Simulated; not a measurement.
## MoSO (2H monolayer (Janus)): band gap by G0W0 on HSE06

Aim: the quasiparticle gap of MoSO (2H monolayer (Janus)), starting from HSE06.

Program: the unnamed code. Level of theory: HSE06, then G0W0 on it, plane waves, PAW. Results are calculated unless marked as measured.

In doubt: masses and optical values from hybrid runs of this build are listed as unsure (step 3), which bears on the screening that GW takes from such a start.

**1. Starting point**

The cell holds 3 atoms: 1 Mo, 1 O and 1 S. Its edges and angles: a = 3.000 Å, b = 3.000 Å, c = 28.800 Å, α = 90.0°, β = 90.0°, γ = 120.0°. Vacuum lies along c.

The structure was relaxed with PBE. The runs that relaxed it are not among those shown. The Coulomb interaction is cut off across the vacuum.

**2. HSE06 levels on the mesh and at the corners of the zone**

The screened hybrid is the usual rung above semilocal functionals: a quarter of exact exchange, cut off beyond a few ångström.

This step: DFT, HSE06, plane waves, PAW; PAW set soft_1.

The input, input.yaml:

```yaml
crystal:
  lattice:
    - [3.0000149636, 0.0, 0.0]
    - [-1.5000074818, 2.5980891702, 0.0]
    - [0.0, 0.0, 28.8]
  atoms:
    - { symbol: Mo, position: [0.3333333333, 0.6666666667, 0.5083329186] }
    - { symbol: O, position: [0.6666666667, 0.3333333333, 0.5482210235] }
    - { symbol: S, position: [0.6666666667, 0.3333333333, 0.4517789765] }
  periodic: [true, true, false]
kpoints:
  mp_grid: { grid: [6, 6, 1] }
  band_path:
    path: [[0.0, 0.0, 0.0], [0.5, 0.0, 0.0], [0.3333333333, 0.3333333333, 0.0]]
    npoints: 1
hamiltonian:
  xc: hse06
  pseudopotentials: { kind: paw, paw: { folder: soft_1 } }
scf:
  occupations: { method: fixed }
  n_extra_bands: 5
  convergence: { dr2_threshold: 1.0e-10 }
output:
  eigenvalues: true
```

Run with:

```console
dft run input.yaml --threads 4 --pin off --max-ram 17510MiB --backend cpu --events-out ev --progress --plain --runs-dir out
```

Numbers of over 12 decimals in the logs are rounded to 6 here.

What it wrote:

```text
scf.n_extra_bands = 5 over 13 filled bands (N_el = 26.0): the run solves 18 bands
Engine: dft, aarch64-unknown-linux-gnu
Pseudopotentials: kind: paw
Pseudopotential: Mo, paw, valence charge 14, recommended cutoff 420 eV (normal), soft_1/Mo.paw
Pseudopotential: O, paw, valence charge 6, recommended cutoff 420 eV (normal), soft_1/O.paw
Pseudopotential: S, paw, valence charge 6, recommended cutoff 420 eV (normal), soft_1/S.paw
Functional definition: HSE06
  parameter a = 0.25
  parameter omega = 0.11/bohr
  exchange = pbe_x - a*pbe_x_sr(omega) + a*exact_x_sr(omega)
  correlation = pbe_c
davidson cushion auto → on  (no smearing: the cushion is to keep the highest requested band from converging to the state above it; pin scf.eigensolver.cushion to override)
Crystal: 3 atoms, lattice volume = 224.476 Å³
Basis set: ecut = 420 eV, 4249 PW (Γ)
Bands: 18, of which v1, the nominal top of the filled ones, is band 13 counted from 1 (12 counted from 0)
Symmetry: 6 space group operations
Space group: P3m1 (ITA 156), of the structure as read, at distance tolerance 6.1e-5 Å
k-points: 7 of 36 (time reversal used)
Non-local potential: Mo, projectors of the file, l = 0: 3, l = 1: 2, l = 2: 2, l = 3: 1
Non-local potential: O, projectors of the file, l = 0: 2, l = 1: 2, l = 2: 1
Non-local potential: S, projectors of the file, l = 0: 2, l = 1: 2, l = 2: 1
PAW form: soft (Blöchl's): semilocal exchange-correlation on the pseudo side does not see the compensation charge
PAW frozen core: Mo, regenerated for the run's functional, and the local potential with it (the file was generated under x = pbe(κ = 0.804, μ = 0.219515), c = pbe(β = 0.066725))
PAW frozen core: O, regenerated for the run's functional, and the local potential with it (the file was generated under x = pbe(κ = 0.804, μ = 0.219515), c = pbe(β = 0.066725))
PAW frozen core: S, regenerated for the run's functional, and the local potential with it (the file was generated under x = pbe(κ = 0.804, μ = 0.219515), c = pbe(β = 0.066725))
PAW one-centre angular grid: Mo, 590 points (default); XC on 64 Gauss nodes
PAW one-centre angular grid: O, 110 points (default); XC on 96 Gauss nodes
PAW one-centre angular grid: S, 110 points (default); XC on 64 Gauss nodes
Initial density: superposition of atomic densities (neutral atoms: chi_scale 0, normalization atom)
Initial wavefunctions: pseudopotential atomic-orbital guess
Functional: x = pbe(κ = 0.804, μ = 0.219515), c = pbe(β = 0.066725), warm-up for x = pbe(κ = 0.804, μ = 0.219515) + 0.25 (exact − pbe) at short range (hse, ω = 0.207870 Å⁻¹), c = pbe(β = 0.066725); HSE06 as pw.x's `hse` composes it (authors' and Libxc's form: `xc: wpbeh`)
iter 1 solved again at ethr=5.55e-2 eV; its pass at ethr=1.00e-1 eV (dr2=1.44e1 eV) is discarded
SCF iter   1: F=—  HF=-6430.264035 eV  |F-HF|=—  |Δ(HF+E_count)|=         —  Δρ=7.09e-2  dr2=1.43e1  ethr=5.55e-2  ⟨swp⟩=2.0  Hψ=672  notcnv=0
preconditioner: auto → none  [insulator: Δε(μ)=2.001 eV  Ē_g=11.705 eV  n_scr=16 (ndim 8)  ℏωp=10.5 eV  f_vac=0.774]
SCF iter   2: F=—  HF=-6433.589047 eV  |F-HF|=—  |Δ(HF+E_count)|=    3.33e0  Δρ=1.36e-1  dr2=6.93e1  ethr=5.52e-2  ⟨swp⟩=4.3  Hψ=381  notcnv=0  defer=2  recentre
SCF iter   3: F=—  HF=-6428.093602 eV  |F-HF|=—  |Δ(HF+E_count)|=    5.50e0  Δρ=3.51e-2  dr2=7.27e0  ethr=5.52e-2  ⟨swp⟩=3.6  Hψ=363  notcnv=0
SCF iter   4: F=—  HF=-6427.208836 eV  |F-HF|=—  |Δ(HF+E_count)|=   8.85e-1  Δρ=2.01e-2  dr2=1.21e0  ethr=2.80e-2  ⟨swp⟩=2.9  Hψ=286  notcnv=0  defer=4
iter 5 solved again at ethr=3.10e-4 eV; its pass at ethr=4.67e-3 eV (dr2=8.07e-2 eV) is discarded
SCF iter   5: F=—  HF=-6427.009169 eV  |F-HF|=—  |Δ(HF+E_count)|=   2.00e-1  Δρ=9.85e-3  dr2=8.00e-2  ethr=3.10e-4  ⟨swp⟩=3.7  Hψ=624  notcnv=0  defer=5
SCF iter   6: F=—  HF=-6426.997678 eV  |F-HF|=—  |Δ(HF+E_count)|=   1.15e-2  Δρ=2.30e-3  dr2=2.46e-2  ethr=3.08e-4  ⟨swp⟩=3.6  Hψ=302  notcnv=0  defer=4
SCF iter   7: F=—  HF=-6426.995355 eV  |F-HF|=—  |Δ(HF+E_count)|=   2.32e-3  Δρ=4.75e-4  dr2=7.21e-4  ethr=9.46e-5  ⟨swp⟩=2.7  Hψ=285  notcnv=0  defer=3
SCF iter   8: F=—  HF=-6426.995352 eV  |F-HF|=—  |Δ(HF+E_count)|=   2.43e-6  Δρ=2.61e-4  dr2=2.02e-4  ethr=2.77e-6  ⟨swp⟩=5.0  Hψ=407  notcnv=0  defer=3
[...]
SCF 1 stopped early in 9 iterations: F = -6426.995318 eV  dr2 = 5.49e-6
  greatest PAW one-centre occupation: 0.999 electrons in one spin orbital (limit 2), on the Mo atom at site 0 (counted from 0), in its partial waves of l = 0
Initial density: handed on by an earlier stage of this run
Initial wavefunctions: those handed on with the density
Functional: x = pbe(κ = 0.804, μ = 0.219515) + 0.25 (exact − pbe) at short range (hse, ω = 0.207870 Å⁻¹), c = pbe(β = 0.066725); HSE06 as pw.x's `hse` composes it (authors' and Libxc's form: `xc: wpbeh`)
Exchange kernel: α = 0.2500, screened, ω = 0.2079 Å⁻¹, Wigner–Seitz truncation, v(0) = 1042.6733 eV·Å³, q-mesh 6×6×1, nearest image of the exchange supercell L = 18.00 Å, pair-density grid 15×15×135, without the augmentation charges, whose exchange is taken in its separable form by FFT convolution over the k-point mesh (sized by the pseudopotential files, 18×18×200 at the most), smooth part of the exact exchange by density-matrix convolution
Frozen-core exchange: fock
[...]
preconditioner: auto → none  [insulator: Δε(μ)=1.797 eV  Ē_g=11.834 eV  n_scr=16 (ndim 8)  ℏωp=10.5 eV  f_vac=0.785]
[...]
SCF iter   8: F=-6429.029117 eV  HF=-6429.029117 eV  |F-HF|=1.42e-7  |Δ(HF+E_count)|=   3.01e-6  Δρ=6.16e-6  dr2=7.92e-7  ethr=1.34e-8  ⟨swp⟩=3.3  Hψ=353  notcnv=0
SCF 2 stopped early in 8 iterations: F = -6429.029117 eV  dr2 = 7.92e-7
hybrid outer 1: dexx = +1.136e-2 eV, tail = 1.82e-5 eV
Exchange kernel: α = 0.2500, screened, ω = 0.2079 Å⁻¹, Wigner–Seitz truncation, v(0) = 1042.6733 eV·Å³, q-mesh 6×6×1, nearest image of the exchange supercell L = 18.00 Å, pair-density grid 15×15×135, without the augmentation charges, whose exchange is taken in its separable form by FFT convolution over the k-point mesh (sized by the pseudopotential files, 18×18×200 at the most), smooth part of the exact exchange by density-matrix convolution
Frozen-core exchange: fock
SCF iter   1: F=—  HF=-6429.029041 eV  |F-HF|=—  |Δ(HF+E_count)|=         —  Δρ=2.73e-5  dr2=1.20e-6  ethr=3.49e-7  ⟨swp⟩=4.1  Hψ=328  notcnv=0
preconditioner: auto → none  [insulator: Δε(μ)=1.635 eV  Ē_g=11.676 eV  n_scr=16 (ndim 8)  ℏωp=10.5 eV  f_vac=0.785]
iter 2 solved again at ethr=2.58e-10 eV; its pass at ethr=3.37e-9 eV (dr2=6.70e-8 eV) is discarded
SCF iter   2: F=—  HF=-6429.029041 eV  |F-HF|=—  |Δ(HF+E_count)|=   3.00e-8  Δρ=9.14e-6  dr2=1.54e-7  ethr=2.58e-10  ⟨swp⟩=2.7  Hψ=681  notcnv=0  defer=1
SCF iter   3: F=—  HF=-6429.029041 eV  |F-HF|=—  |Δ(HF+E_count)|=   4.47e-7  Δρ=5.84e-6  dr2=4.59e-8  ethr=2.58e-10  ⟨swp⟩=5.0  Hψ=410  notcnv=0  defer=6
SCF iter   4: F=—  HF=-6429.029041 eV  |F-HF|=—  |Δ(HF+E_count)|=   1.18e-8  Δρ=1.36e-6  dr2=9.43e-9  ethr=1.43e-10  ⟨swp⟩=3.4  Hψ=311  notcnv=0  defer=2
SCF iter   5: F=—  HF=-6429.029041 eV  |F-HF|=—  |Δ(HF+E_count)|=   2.72e-8  Δρ=1.72e-6  dr2=5.37e-9  ethr=1.01e-11  ⟨swp⟩=5.0  Hψ=411  notcnv=0  defer=6
SCF iter   6: F=—  HF=-6429.029041 eV  |F-HF|=—  |Δ(HF+E_count)|=  7.92e-10  Δρ=6.56e-7  dr2=6.32e-10  ethr=1.01e-11  ⟨swp⟩=4.0  Hψ=315  notcnv=0  defer=6
SCF iter   7: F=—  HF=-6429.029041 eV  |F-HF|=—  |Δ(HF+E_count)|=  1.91e-11  Δρ=1.87e-7  dr2=1.22e-10  ethr=2.26e-12  ⟨swp⟩=3.9  Hψ=380  notcnv=0  defer=6
SCF iter   8: F=-6429.029041 eV  HF=-6429.029041 eV  |F-HF|=2.82e-11  |Δ(HF+E_count)|=  2.64e-11  Δρ=8.68e-8  dr2=2.15e-11  ethr=1.00e-12  ⟨swp⟩=6.7  Hψ=314  notcnv=0
SCF 3 converged in 8 iterations: F = -6429.029041 eV  dr2 = 2.15e-11
hybrid outer 2: dexx = +7.093e-7 eV, tail = 7.82e-9 eV, Δε = 2.54e-3 eV (about 5.40e-5 eV left of the loop's levels)
NSCF: frozen V_eff on 3 k-points
hybrid SCF converged: 2 outer / 16 inner (+9 warm-up), last move |dexx| = 7.09e-7 eV, tail = 7.82e-9 eV
Stability not checked: this state was not tested for a lower state beside it, because the functional holds exact exchange (a hybrid, or Hartree-Fock), whose exchange loop this test does not read (fock_operator; see scf.lower_state_search)
Free energy (F): -6429.029041 eV
Frozen-core exchange: fock
Harris-Foulkes:  -6429.029041 eV  (|F-HF|=2.82e-11)
Internal energy: -6429.029041 eV  (E = F + TS)
E sigma→0 (E₀):  -6429.029041 eV
Fermi energy:    -6.381891 eV
--- Per-component energies (eV) ---
  E_band       = -663.233953
  E_kinetic    = 694.097948
  E_local      = -48293.032822  (includes V_loc(G=0)·N_el)
  E_nonlocal   = 229.539272
  E_hartree    = 23677.409048
  E_xc         = -270.208396
  E_vxc        = -313.692792  (∫ρ·V_xc dr)
  E_exx        = -72.013498  (= α·E_x^exact, valence–valence)
  E_paw        = -3976.775048  (= ΣΔE_a)
  E_vpaw       = -190.937707  (= ΣTr[D̂ρ^β])
  E_aug_tail   = 0.000808  (compensation charges beyond the density's cutoff)
  E_ewald      = 21582.512904
  E_core_change = -0.559257  (= ΣΔE_core)
  E_smearing   = -0.000000  (= −TS)
  E_closure    = -0.000000  (closes the sum)
  Σ components = -6429.029041   (vs F -6429.029041, Δ=9.09e-13)
--- Band table (eV; the first three rows and the last of 7) ---
  k-point 0: bands = [... 9 lower, -10.0595, -8.8000, -8.8000, -6.3819, -3.5037, -3.5037, -2.9191, -2.9191, ... 1 higher]
  k-point 1: bands = [... 9 lower, -10.4577, -9.2507, -9.1256, -7.0097, -3.8429, -3.5900, -3.1922, -2.4420, ... 1 higher]
  k-point 2: bands = [... 9 lower, -11.6929, -9.5528, -9.0595, -7.9454, -3.9094, -3.7204, -2.5046, -1.5743, ... 1 higher]
  k-point 6: bands = [... 9 lower, -11.8374, -10.7200, -9.8839, -7.4432, -4.7471, -2.7135, -2.1563, -1.3250, ... 1 higher]
  the weakly bound empty levels are not read free of the cell's end (exact_exchange)
```

It took 32 s on 4 threads of Arm Neoverse V2, shared host; peak memory 2.5 GiB; 1.8 min of CPU time.

In the SCF lines HF is the Harris–Foulkes energy and dr2 the Hartree energy of the density residual, in eV; the loop may stop once dr2 is under the threshold and the program's other checks hold. Hψ counts applications of the Hamiltonian.

This step gave:

```
gap                             : 1.635 eV
valence top at                  : Γ
conduction bottom at            : K
least direct gap                : 2.696 eV
cell height                     : 28.80 Å
thickness between outer atoms   : 2.778 Å
ionisation potential (top face) : 7.419 eV
electron affinity (top face)    : 5.784 eV
exact-exchange fraction         : 0.25
```

The gap is indirect, with the least direct gap 1.06 eV higher.

**3. The quasiparticle correction**

G0W0 replaces the xc potential by the self-energy, built once from these orbitals. Only a window of levels is corrected, while the sums run over the empty bands that the input names. This step takes PAW set soft_1 files.

This step: G0W0 on HSE06, plane waves, PAW; PAW set soft_1.

input.yaml, the sections that differ from step 2:

```yaml
kpoints:
  mp_grid: { grid: [6, 6, 1] }
scf:
  occupations: { method: fixed }
gw:
  n_empty_bands: 202
  ecut_chi: 54.0
  qp_bands: [v2, c2]
  qp_kpoints: band_edges
  screening: { model: contour_deformation }
# crystal, hamiltonian: as in step 2
# output: removed
```

What it wrote:

```text
[...]
Crystal: 3 atoms, lattice volume = 224.476 Å³
Basis set: ecut = 420 eV, 4249 PW (Γ)
Bands: 17, of which v1, the nominal top of the filled ones, is band 13 counted from 1 (12 counted from 0)
Symmetry: 6 space group operations
[...]
k-points: 7 of 36 (time reversal used)
[...]
SCF iter   9: F=-6426.995319 eV  HF=-6426.995321 eV  |F-HF|=1.36e-6  |Δ(HF+E_count)|=   4.46e-5  Δρ=4.59e-5  dr2=3.05e-6  ethr=1.09e-6  ⟨swp⟩=2.9  Hψ=273  notcnv=0
SCF 1 stopped early in 9 iterations: F = -6426.995319 eV  dr2 = 3.05e-6
[...]
Frozen-core exchange: fock
SCF iter   1: F=—  HF=-6429.070922 eV  |F-HF|=—  |Δ(HF+E_count)|=         —  Δρ=7.49e-3  dr2=2.38e-1  ethr=1.17e-7  ⟨swp⟩=9.6  Hψ=788  notcnv=0
[...]
SCF iter   8: F=-6429.029123 eV  HF=-6429.029123 eV  |F-HF|=1.22e-7  |Δ(HF+E_count)|=   3.17e-6  Δρ=5.15e-6  dr2=1.01e-6  ethr=3.60e-8  ⟨swp⟩=3.0  Hψ=305  notcnv=0
SCF 2 stopped early in 8 iterations: F = -6429.029123 eV  dr2 = 1.01e-6
hybrid outer 1: dexx = +1.164e-2 eV, tail = 1.89e-5 eV
[...]
Frozen-core exchange: fock
SCF iter   1: F=—  HF=-6429.029041 eV  |F-HF|=—  |Δ(HF+E_count)|=         —  Δρ=2.75e-5  dr2=1.24e-6  ethr=3.64e-7  ⟨swp⟩=3.0  Hψ=305  notcnv=0
[...]
SCF iter   3: F=-6429.029041 eV  HF=-6429.029041 eV  |F-HF|=2.82e-8  |Δ(HF+E_count)|=   4.85e-7  Δρ=6.12e-6  dr2=5.07e-8  ethr=3.01e-10  ⟨swp⟩=4.1  Hψ=376  notcnv=0
SCF 3 converged in 3 iterations: F = -6429.029041 eV  dr2 = 5.07e-8
[...]
NSCF: frozen V_eff on 7 k-points
Exchange-term sweep: 0 of 7 (spin, k) points
Exchange-term sweep: 1 of 7 (spin, k) points
Exchange-term sweep: 2 of 7 (spin, k) points
Exchange-term sweep: 3 of 7 (spin, k) points
Exchange-term sweep: 4 of 7 (spin, k) points
Exchange-term sweep: 5 of 7 (spin, k) points
Exchange-term sweep: 6 of 7 (spin, k) points
Exchange-term sweep: 7 of 7 (spin, k) points
G₀W₀ screening: q 1/7
[... further progress lines ...]
[...]
Free energy (F): -6429.029041 eV
Frozen-core exchange: fock
[...]
Internal energy: -6429.029041 eV  (E = F + TS)
E sigma→0 (E₀):  -6429.029041 eV
Fermi energy:    -6.381900 eV
[...]
--- Band table (eV; the first three rows and the last of 7) ---
  k-point 0: bands = [... 9 lower, -10.0594, -8.7999, -8.7999, -6.3819, -3.5036, -3.5036]
  k-point 1: bands = [... 9 lower, -10.4577, -9.2506, -9.1255, -7.0097, -3.8428, -3.5899]
  k-point 2: bands = [... 9 lower, -11.6929, -9.5528, -9.0594, -7.9453, -3.9094, -3.7203]
  k-point 6: bands = [... 9 lower, -11.8373, -10.7200, -9.8838, -7.4431, -4.7471, -2.7134]
  the weakly bound empty levels are not read free of the cell's end (exact_exchange)
  guard bands above this table: 2 of the run's 17 bands. The solve was not asked for them (output.publish_guard_bands: true or output.eigenvalues: true publishes all)
--- G₀W₀: contour deformation, 6 samples at zero and on the imaginary axis and 2 off it, 36 q-points, 202 empty bands' worth ---
  eigenvalues of the whole cell's RPA ε∞ on this k-mesh (on a slab, of 1 + 4πα/V) = 1.1386, 2.9943, 2.9943; static W/v taken at q = 0 is 0.538428
  gw.qp_kpoints: band_edges: 6 of 7 stored k-points solved, in 1 pass; an edge of the gap read off the rows below is read off those points alone
    valence top: of the k-points left out ik 5 came nearest to being solved in a further pass, in band 13 (counted from 1, as in the quasiparticle table): it holds the edge there only if its correction is more favourable than any solved in that band by at least 1.245 eV; those differ by 0.092 eV
    conduction bottom: of the k-points left out ik 5 came nearest to being solved in a further pass, in band 14 (counted from 1, as in the quasiparticle table): it holds the edge there only if its correction is more favourable than any solved in that band by at least 0.528 eV; those differ by 0.128 eV
    ik  band        ε_KS         Σx   Σc(E_QP)       V_xc       Z   E_QP_lin       E_QP  E_QP is
     0    12     -8.7999   -20.9981     1.8507   -19.5673  0.7501    -8.3836    -8.3801  root
     0    13     -6.3819   -21.4088     1.4999   -20.3315  0.7502    -5.9617    -5.9593  root
     0    14     -3.5036   -16.3060    -3.7599   -20.9527  0.7458    -2.5984    -2.6169  root
     0    15     -3.5036   -16.3060    -3.7599   -20.9527  0.7458    -2.5984    -2.6169  root
     1    12     -9.1255   -20.4650     1.8678   -18.9786  0.7480    -8.7472    -8.7441  root
     1    13     -7.0097   -21.7542     1.7297   -20.4822  0.7467    -6.5552    -6.5520  root
     1    14     -3.8428   -14.2548    -3.5528   -18.5868  0.7555    -3.0501    -3.0637  root
     1    15     -3.5899   -15.8832    -3.5076   -20.2537  0.7455    -2.7094    -2.7271  root
     2    12     -9.0594   -20.5055     2.1945   -18.6714  0.7510    -8.7013    -8.6989  root
     2    13     -7.9453   -21.0142     1.8891   -19.5498  0.7427    -7.5240    -7.5207  root
     2    14     -3.9094   -14.4966    -3.7113   -18.9789  0.7508    -3.1244    -3.1385  root
     2    15     -3.7203   -16.0607    -3.8389   -20.7587  0.7454    -2.8437    -2.8613  root
     3    12     -8.8019   -20.7517     2.4396   -18.6721  0.7535    -8.4443    -8.4418  root
     3    13     -7.6576   -20.7276     1.8493   -19.2614  0.7504    -7.2771    -7.2746  root
     3    14     -3.6800   -15.4421    -4.0651   -20.2949  0.7395    -2.8756    -2.8923  root
     3    15     -3.5186   -16.7465    -4.2021   -21.8143  0.7394    -2.6331    -2.6529  root
     4    12     -9.1495   -19.9938     2.4608   -17.8096  0.7472    -8.8744    -8.8728  root
     4    13     -7.7239   -21.6389     1.9127   -20.1925  0.7438    -7.2615    -7.2577  root
     4    14     -4.1697   -14.3272    -3.4956   -18.6080  0.7579    -3.3716    -3.3846  root
     4    15     -3.5098   -15.6090    -3.8773   -20.3020  0.7405    -2.6762    -2.6941  root
     6    12     -9.8838   -22.4727     3.4754   -19.4382  0.7201    -9.4476    -9.4429  root
     6    13     -7.4431   -20.0980     0.8867   -19.5854  0.7556    -7.0709    -7.0689  root
     6    14     -4.7471   -16.4167    -3.3034   -20.6187  0.7517    -3.8319    -3.8484  root
     6    15     -2.7134   -13.5156    -4.0995   -18.3605  0.7478    -1.9524    -1.9681  root
```

Elapsed: 2.1 min, on 4 threads; peak memory 2.5 GiB; 6.7 min of CPU time.

Numbers from this step:

```
bands summed                                 : 215
plane waves in the screening matrix          : 197
q-points in the mesh                         : 36
G0W0 gap on the mesh                         : 2.111 eV
k of the valence top                         : 0, 0, 0
k of the conduction bottom                   : 0.3333, 0.3333, 0
starting gap on the mesh                     : 1.635 eV
Z at the valence top                         : 0.7502
Z at the conduction bottom                   : 0.7517
least direct G0W0 gap on the computed points : 3.221 eV
```

The gap on the mesh goes from 1.63 eV to 2.11 eV, a correction of +0.48 eV. Between the two edge states, bare exchange in place of the xc potential would open the gap by 5.28 eV, and correlation takes back 4.80 eV.

Limits: finite bands, cutoff and mesh; coarse mesh for a sheet; no spin-orbit coupling. v1 is the top filled band, c1 the lowest empty one. The levels before and after the correction (eV, zero at the valence-band top of each column):

```tsv
	conduction bottom	valence top
HSE06	1.63	0.00
G0W0	2.11	0.00
```

```tsv
	level	occupation	energy (eV)
HSE06	Γ v2	2	-2.418
HSE06	Γ v1	2	0.000
HSE06	Γ c1-c2	0	2.878
HSE06	(0.333 0.333 0) v2	2	-3.502
HSE06	(0.333 0.333 0) v1	2	-1.061
HSE06	(0.333 0.333 0) c1	0	1.635
HSE06	(0.333 0.333 0) c2	0	3.668
G0W0	Γ v2	2	-2.421
G0W0	Γ v1	2	0.000
G0W0	Γ c1-c2	0	3.342
G0W0	(0.333 0.333 0) v2	2	-3.484
G0W0	(0.333 0.333 0) v1	2	-1.110
G0W0	(0.333 0.333 0) c1	0	2.111
G0W0	(0.333 0.333 0) c2	0	3.991
```

The parts of the quasiparticle energy at the two band edges (eV; QP = start + Σx + Σc − Vxc):

```tsv
run	edge	start	Σx	Σc	Vxc	Z	QP
G0W0	valence top	-6.38	-21.41	1.50	-20.33	0.75	-5.96
G0W0	conduction bottom	-4.75	-16.42	-3.30	-20.62	0.75	-3.85
```

For a hybrid start, Vxc holds its share of exact exchange.

**4. What came out**

| Quantity | Value |
| --- | --- |
| HSE06 gap | 1.63 eV, indirect |
| G0W0 gap on the mesh | 2.11 eV, from k = Γ to k = (0.333, 0.333, 0.000) |
| GW settings | 6×6×1 mesh, 202 empty bands, screening to 54 eV, PAW set soft_1 files |
| known limits | not at the basis limit; coarse mesh for a sheet; no spin-orbit coupling |

G0W0 changes the gap by +0.48 eV, from 1.63 eV to 2.11 eV on the mesh: the valence edge shifts by +0.42 eV and the conduction edge by +0.90 eV on the run's own scale; in a sheet such absolute shifts are far from their band limit. Z is 0.75 and 0.75 at the edges, as usual for well-defined quasiparticles. The GW step took 2.1 min, about 4.0 times the 32 s of the HSE06 step. Bands and cutoff are finite, so the gap is not at the basis limit. The miss can reach some tenths of an eV and take either sign; the mesh is an error of its own. The mesh in the plane is coarse for a sheet; gap and any exciton binding can still move on denser ones. The many-body steps are scalar-relativistic: spin-orbit coupling is not in them.

[Paths, hosts, dates, memory and timing lines, banners, echoed tables and standing remarks are left out of the program output.]

[Logs are printed without paths, hosts, clocks, repeated set-up lines and the standing remarks that a program may print on its own settings, such as how far it seeks lower states.]

[Runs of the session that timed out or met a known fault of the program may be left out.]

[Cells called generated may have been cut or substituted from an entry of the Crystallography Open Database or the Materials Project.]

[Hosts, paths, dates, database ids (printed as entryN), source tags and the programs' standing remarks are cut or masked in the printed files.]
